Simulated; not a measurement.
## Formation energy and levels of the hydrogen on a lattice site H_Br in KBr (Fm-3m)

Charge states of H_Br in KBr (Fm-3m), set against the band edges. Model: a cell of 54 host atoms with 1 Br taken out and 1 H put in.

Main program and level: unnamed code; place-levels on HSE06 runs: charge-transition levels and formation energies with image-charge correction and potential alignment at the atomic sites; PAW set soft_1.

In doubt: a hybrid run on one k-point (in some of the runs), which bears on gaps, levels and energies.

## Step 1: The starting structure

The cell holds 54 atoms: 27 K, 26 Br and 1 H. Its edges and angles: a = 13.895 Å, b = 13.895 Å, c = 13.895 Å, α = 60.0°, β = 60.0°, γ = 60.0°. It derives from KBr (space group Fm-3m). Nearest the centre at fractional (0.500, 0.500, 0.500): H28 at 0.00 Å, K51 at 3.27 Å, K47 at 3.27 Å, K35 at 3.27 Å, K45 at 3.27 Å, K29 at 3.27 Å, K33 at 3.27 Å, Br10 at 4.63 Å.

Coordinates:

```xyz
54
Lattice="0.0000 9.8249 9.8249 9.8249 0.0000 9.8249 9.8249 9.8249 0.0000" Properties=species:S:1:pos:R:3 pbc="T T T"
K     0.0000    0.0000    0.0000
Br    3.2750    3.2750    3.2750
K     3.2750    3.2750    0.0000
Br    6.5499    6.5499    3.2750
K     6.5499    6.5499    0.0000
Br    9.8249    9.8249    3.2750
K     3.2750    0.0000    3.2750
Br    6.5499    3.2750    6.5499
K     6.5499    3.2750    3.2750
Br    9.8249    6.5499    6.5499
K     9.8249    6.5499    3.2750
Br   13.0999    9.8249    6.5499
K     6.5499    0.0000    6.5499
Br    9.8249    3.2750    9.8249
K     9.8249    3.2750    6.5499
Br   13.0999    6.5499    9.8249
K    13.0999    6.5499    6.5499
Br   16.3748    9.8249    9.8249
K     0.0000    3.2750    3.2750
Br    3.2750    6.5499    6.5499
K     3.2750    6.5499    3.2750
Br    6.5499    9.8249    6.5499
K     6.5499    9.8249    3.2750
Br    9.8249   13.0999    6.5499
K     3.2750    3.2750    6.5499
Br    6.5499    6.5499    9.8249
K     6.5499    6.5499    6.5499
H     9.8249    9.8249    9.8249
K     9.8249    9.8249    6.5499
Br   13.0999   13.0999    9.8249
K     6.5499    3.2750    9.8249
Br    9.8249    6.5499   13.0999
K     9.8249    6.5499    9.8249
Br   13.0999    9.8249   13.0999
K    13.0999    9.8249    9.8249
Br   16.3748   13.0999   13.0999
K     0.0000    6.5499    6.5499
Br    3.2750    9.8249    9.8249
K     3.2750    9.8249    6.5499
Br    6.5499   13.0999    9.8249
K     6.5499   13.0999    6.5499
Br    9.8249   16.3748    9.8249
K     3.2750    6.5499    9.8249
Br    6.5499    9.8249   13.0999
K     6.5499    9.8249    9.8249
Br    9.8249   13.0999   13.0999
K     9.8249   13.0999    9.8249
Br   13.0999   16.3748   13.0999
K     6.5499    6.5499   13.0999
Br    9.8249    9.8249   16.3748
K     9.8249    9.8249   13.0999
Br   13.0999   13.0999   16.3748
K    13.0999   13.0999   13.0999
Br   16.3748   16.3748   16.3748
```

Known beforehand: the electronic dielectric constant, 2.62, and the static one, 5.31, from a response run on this crystal (DFPT, PBEsol) at that run's own cell.

The cell's shortest repeat is 13.9 Å.

## Step 2: What was run first

Levels follow from differences of total energies between charge states, each relaxed by itself.

Each atom starts 0.05 Å or so off its site in a random direction: a symmetric start keeps its symmetry, and would miss off-centre moves and Jahn–Teller distortions. Forces are taken at one point at (¼, ¼, ¼). The cell holds 1 electron more than the neutral one, with a uniform background that keeps it neutral on the whole. The electron count is odd, so at least one spin is unpaired; this run locks the moment at 1 μB.

One of the inputs; charge, spin and start change from state to state.

Input file qm1_M1.relax/input.yaml:

```yaml
crystal:
  lattice:
    - [0.0, 3.27496591, 3.27496591]
    - [3.27496591, 0.0, 3.27496591]
    - [3.27496591, 3.27496591, 0.0]
  atoms:
    - { symbol: K, position: [0.0, 0.0, 0.0] }
    - { symbol: Br, position: [0.5, 0.5, 0.5] }
  supercell: [3, 3, 3]
  defects: [{ substitution: { at: 27, symbol: H } }]
total_charge: -1
basis:
  ecutwfc: 420
  xc_grid: 2
hamiltonian:
  xc: pbesol
  pseudopotentials: { kind: paw, paw: { folder: soft_1 }, xc_functional: pbe }
kpoints:
  mp_grid: { grid: [1, 1, 1], shift: [0.25, 0.25, 0.25] }
magnetization:
  spin_polarized: true
  initial_magnetization: 1
  spin_locking: { lock_magnetization: hard }
scf:
  occupations: { method: fixed }
  max_iter: 100
output:
  forces: true
  charged_corrections:
    epsilon: 2.62
    static_epsilon: 5.31
    defect_position: [0.5, 0.5, 0.5]
relax:
  f_tol: 0.02
  max_steps: 60
  random_displacement: { amplitude: 0.05, seed: 2289 }
checkpoint:
  write: "../qm1_M1.relax.run"
  compress: false
  write_wavefunctions: true
  write_every: 100000
```

On the command line:

```console
> dft run input.yaml --threads 4 --pin off --max-ram 14131MiB --backend cpu --events-out ev --progress --plain --runs-dir out
```

Exact exchange opens the gap and lessens the self-interaction that spreads bound carriers; this run is a single point that starts from the saved hybrid relaxation.

The run of this state that the levels use, under HSE06:

Input file qm1_M1.hybq/input.yaml:

```yaml
crystal:
  checkpoint: "../qm1_M1.hrelax.run"
  host: checkpoint
total_charge: -1
basis:
  ecutwfc: 420
  xc_grid: 2
hamiltonian:
  xc: hse06
  pseudopotentials: { kind: paw, paw: { folder: soft_1 } }
kpoints:
  mp_grid: { grid: [1, 1, 1], shift: [0.25, 0.25, 0.25] }
magnetization:
  spin_polarized: true
  initial_magnetization: 1
  spin_locking: { lock_magnetization: hard }
scf:
  occupations: { method: fixed }
  max_iter: 100
output:
  forces: true
  charged_corrections:
    epsilon: 2.62
    static_epsilon: 5.31
    defect_position: [0.5, 0.5, 0.5]
  eigenvalues: true
  eigenstates: { localisation: true }
  populations: true
  efg: {}
  write_density: true
  write_potential: true
  volumetric_format: npy
checkpoint:
  read: "../qm1_M1.hrelax.run"
  write: "../qm1_M1.hybq.run"
  compress: false
  write_wavefunctions: false
  write_every: 100000
```

Relaxations under PBEsol at one point at (¼, ¼, ¼); times on 4 threads of Arm Neoverse V1, shared host:

```csv
charge,moment (μB),occupations,outcome,steps,largest displacement against the far atoms (Å),time
−1,1,fixed,converged,3,0.15,2.4 min
0,0,fixed,converged,3,0.16,70 s
+1,1,fixed,converged,5,0.25,4 min
```

Relaxations under HSE06 at the zone centre alone; times on 4 threads of Arm Neoverse V1, shared host:

```csv
charge,moment (μB),occupations,outcome,steps,largest displacement against the far atoms (Å),time
−1,1,fixed,converged,2,0.17,10 min
0,0,fixed,converged,1,0.16,2.6 min
+1,1,fixed,converged,2,0.22,11 min
```

Single points under HSE06 at one point at (¼, ¼, ¼); times on 4 threads of Arm Neoverse V1, shared host:

```csv
charge,moment (μB),occupations,outcome,time
−1,1,fixed,converged,19 min
0,0,fixed,converged,7.8 min
+1,1,fixed,converged,17 min
```

Distances (Å) from H28 to the nearest atoms after relaxation with HSE06:

```csv
charge,moment (μB),1.,2.,3.,4.,5.,6.
−1,1,K 3.10,K 3.11,K 3.11,K 3.11,K 3.11,K 3.11
0,0,K 3.11,K 3.12,K 3.12,K 3.13,K 3.14,K 3.14
+1,1,K 3.45,K 3.45,K 3.47,K 3.52,K 3.54,K 3.55
```

## Step 3: Placing the levels, HSE06

A charged cell interacts with its images and the background, and its potential has another zero than the host's. place-levels removes the first by a point-charge model, screened by the static dielectric constant since the ions have relaxed around the charge, and the second by comparing potentials at atoms far from the defect.

The host is a run of the defect-free crystal in the same cutoffs, grids and k-points, so that basis and sampling errors cancel in part in the differences. The host is run in a cell of 2 atoms on a matching mesh. Its band edges are searched through the zone by a band path, so the gap is smaller than, or equal to, that on the mesh. Chemical potentials are energies per atom of Br (solid Br2 (Cmce)) and H (H2 molecule), run with the same functional and cutoff.

Input file levels.hybq.yaml:

```yaml
host:
  run: host.hybq.run
states: [qm1_M1.hybq.run, q0.hybq.run, qp1_M1.hybq.run]
geometry_from:
  qm1_M1.hybq.run: qm1_M1.hrelax.run
  q0.hybq.run: q0.hrelax.run
  qp1_M1.hybq.run: qp1_M1.hrelax.run
chemical_potentials:
  Br:
    energy: -2784.908707
    dataset: "<sha256 of the dataset>"
  H:
    energy: -15.897342
    dataset: "<sha256 of the dataset>"
```

On the command line:

```console
> dft place-levels levels.hybq.yaml -- --threads 4 --pin off --max-ram 14131MiB
```

Numbers of over 12 decimals in the logs are rounded to 6 here.

The program printed:

```text
[... repeated set-up lines and file paths are left out, and long positions are rounded to six places ...]
(+1/0) 1.486 eV above the valence edge, 4.181 eV under the conduction edge
(0/-1) 5.698 eV above the valence edge (+6.031 eV without the band-filling correction), in the conduction band
formation energy of charge +1: +2.062 eV with the Fermi level at the valence edge
formation energy of charge 0: +3.547 eV with the Fermi level at the valence edge
formation energy of charge -1: +9.245 eV with the Fermi level at the valence edge
  edges by hse06, gap 5.667 eV; the host is sampled to repeats of 13.89 Å
  the defect's cells are sampled to repeats of 13.89 Å, like sampling
  charge +1: -114069.1685 eV with its correction of +0.199 eV, at epsilon 5.31, aligned at sites: -0.1176 eV, mean over 21 atomic sites at or beyond 6.95 Å from the defect at [0.5000, 0.5000, 0.5000], with +0.000000 for the charge's moments and without [...]
  charge 0: +0.000 eV for its dipole among its images, +0.000 omitted
  charge -1: -114060.8981 eV with its correction of +0.341 eV, at epsilon 5.31, aligned at sites: -0.0244 eV, mean over 21 atomic sites at or beyond 6.95 Å from the defect at [0.5000, 0.5000, 0.5000], with -0.000000 for the charge's moments and without [...]
  of the host: (host) hybrid's levels can ripple along a path where its exchange mesh is coarse, and an extremum then takes the crest, of which none of its warnings tells: converge the edges in the exchange mesh (kpoints.mp_grid)
  of states[2] (qp1_M1.hybq.run): how wide its charge is, is not read beside other atoms or cores, and a band state would take no correction. [...]
  of states[1] (q0.hybq.run): its alignment with the host at atomic sites is doubtful: the cell is too small to show whether the defect's potential has decayed: take a larger one
  of states[0] (qm1_M1.hybq.run): how wide its charge is, is not read beside other atoms or cores, and a band state would take no correction. [...]
```

Elapsed: 0.2 s, on 4 threads of Arm Neoverse V1, shared host.

Levels between the charges placed, in eV above the valence top:

```csv
,gap (eV),(+1/0),(0/−1)
HSE06,5.67,1.49,5.70
```

Corrections by state:

```csv
charge,moment (μB),image terms and alignment (eV),band filling (eV),ε used,"over the lowest of its charge, as the program ranks them, band filling apart (eV)"
+1,1.0,0.199,-,5.31,0.000
0,0.0,0.000,-,-,0.000
−1,1.0,0.341,-0.333,5.31,0.000
```

From the program's caveats on the states, each cut to its opening words:

- charge +1 (1 μB), −1 (1 μB): how wide its charge is, is not read beside other atoms or cores, and a band state would take no correction
- charge +1 (1 μB), 0, −1 (1 μB): its alignment with the host at atomic sites is doubtful: the cell is too small to show whether the defect's potential has decayed: take a larger one
- charge +1 (1 μB), −1 (1 μB): flagged: stability check not made
- charge −1 (1 μB): a band-filling correction moves a carrier to the host's band edge, which changes its energy by -0.333 eV
- charge −1 (1 μB): flagged: gap may close across zone

The host's formation energy from the elements is -1.930 eV per atom; it sets how far the chemical potentials can move.

Limit set by the element alone; other compounds of these elements are not counted. Chemical potentials from the elements' reference states: Br 0.00 eV, K -3.86 eV, H 0.00 eV. Formation energies (Br-rich), with the Fermi level at the valence top and at the conduction bottom (gap 5.67 eV):

```csv
charge,at valence top (eV),at conduction bottom (eV),correction included (eV)
+1,2.06,7.73,0.20
0,3.55,3.55,0.00
−1,9.25,3.58,0.01
```

Fermi level (eV), lowest formation energy (eV) and a bar from the least value:
```
     0.00       2.06 
     0.51       2.58 ##########
     1.03       3.09 #####################
     1.54       3.55 ##############################
     2.06       3.55 ##############################
     2.57       3.55 ##############################
     3.09       3.55 ##############################
     3.61       3.55 ##############################
     4.12       3.55 ##############################
     4.64       3.55 ##############################
     5.15       3.55 ##############################
     5.67       3.55 ##############################
```

Limit set by the element alone; other compounds of these elements are not counted. Chemical potentials from the elements' reference states: K 0.00 eV, Br -3.86 eV, H 0.00 eV. Formation energy by charge state (K-rich; gap 5.67 eV):

```csv
charge,at valence top (eV),at conduction bottom (eV),correction included (eV)
+1,-1.80,3.87,0.20
0,-0.31,-0.31,0.00
−1,5.38,-0.28,0.01
```

(Fermi level (eV), lowest formation energy (eV)): (0.00, -1.80), (0.51, -1.28), (1.03, -0.77), (1.54, -0.31), (2.06, -0.31), (2.57, -0.31), (3.09, -0.31), (3.61, -0.31), (4.12, -0.31), (4.64, -0.31), (5.15, -0.31), (5.67, -0.31)

## Step 4: Outcome

```
gap of the host                                                          : 5.67 eV (HSE06)
level (plus 1/0)                                                         : 1.49 eV above the valence top
level (0/minus 1)                                                        : 5.70 eV above the valence top, past the conduction bottom (6.03 eV above the valence top without the band-filling term)
lowest of the charges placed, just above the valence top (0.02 eV)       : +1
lowest of the charges placed, just below the conduction bottom (0.02 eV) : 0
lowest formation energy at mid-gap of the charges run, Br-rich           : 3.55 eV
lowest formation energy at mid-gap of the charges run, K-rich            : -0.31 eV
```

In words: Of the charges placed (−1, 0 and +1), the lowest changes at 1.49 eV (+1/0) above the valence top, in a gap of 5.67 eV. Charges above +1 were not placed, so these runs say nothing of levels that involve them. States placed: +1 at 1 μB; 0 at 0 μB; −1 at 1 μB. Other spin states or structures, where not listed, weren't placed. The program finds carriers beyond a band edge of the host and adds a band-filling term at charge −1 (-0.33 eV); steps to such a charge show no bound level, and a defect level inside a band would be read the same way. H is taken at its element; compounds, which aren't counted here, bound the chemical potentials and would shift these formation energies. The lowest formation energy (K-rich) is negative across the gap, so the defect would form by itself: these chemical potentials lie beyond what competing compounds allow, or the host is unstable against it. The program doubts the alignment of potentials for at least one state, a sign that the cell is small. Keep in mind: one k-point off the zone centre stands for the whole zone.

[Logs are printed without paths, hosts, clocks, repeated set-up lines and the standing remarks that a program may print on its own settings, such as how far it seeks lower states.]

[Hosts, paths, dates, database ids (printed as entryN), source tags and the programs' standing remarks are cut or masked in the printed files.]

[Where a table of states has a column of steps, it counts the stored structures, which are thinned; the runs took as many ionic steps or more.]

[A defect's name tells the site on which it was built; relaxed atoms can leave that site.]

[For some hosts the program warned that the k-mesh of the response run may be too coarse for force constants and the static dielectric constant; such warnings are not shown here.]
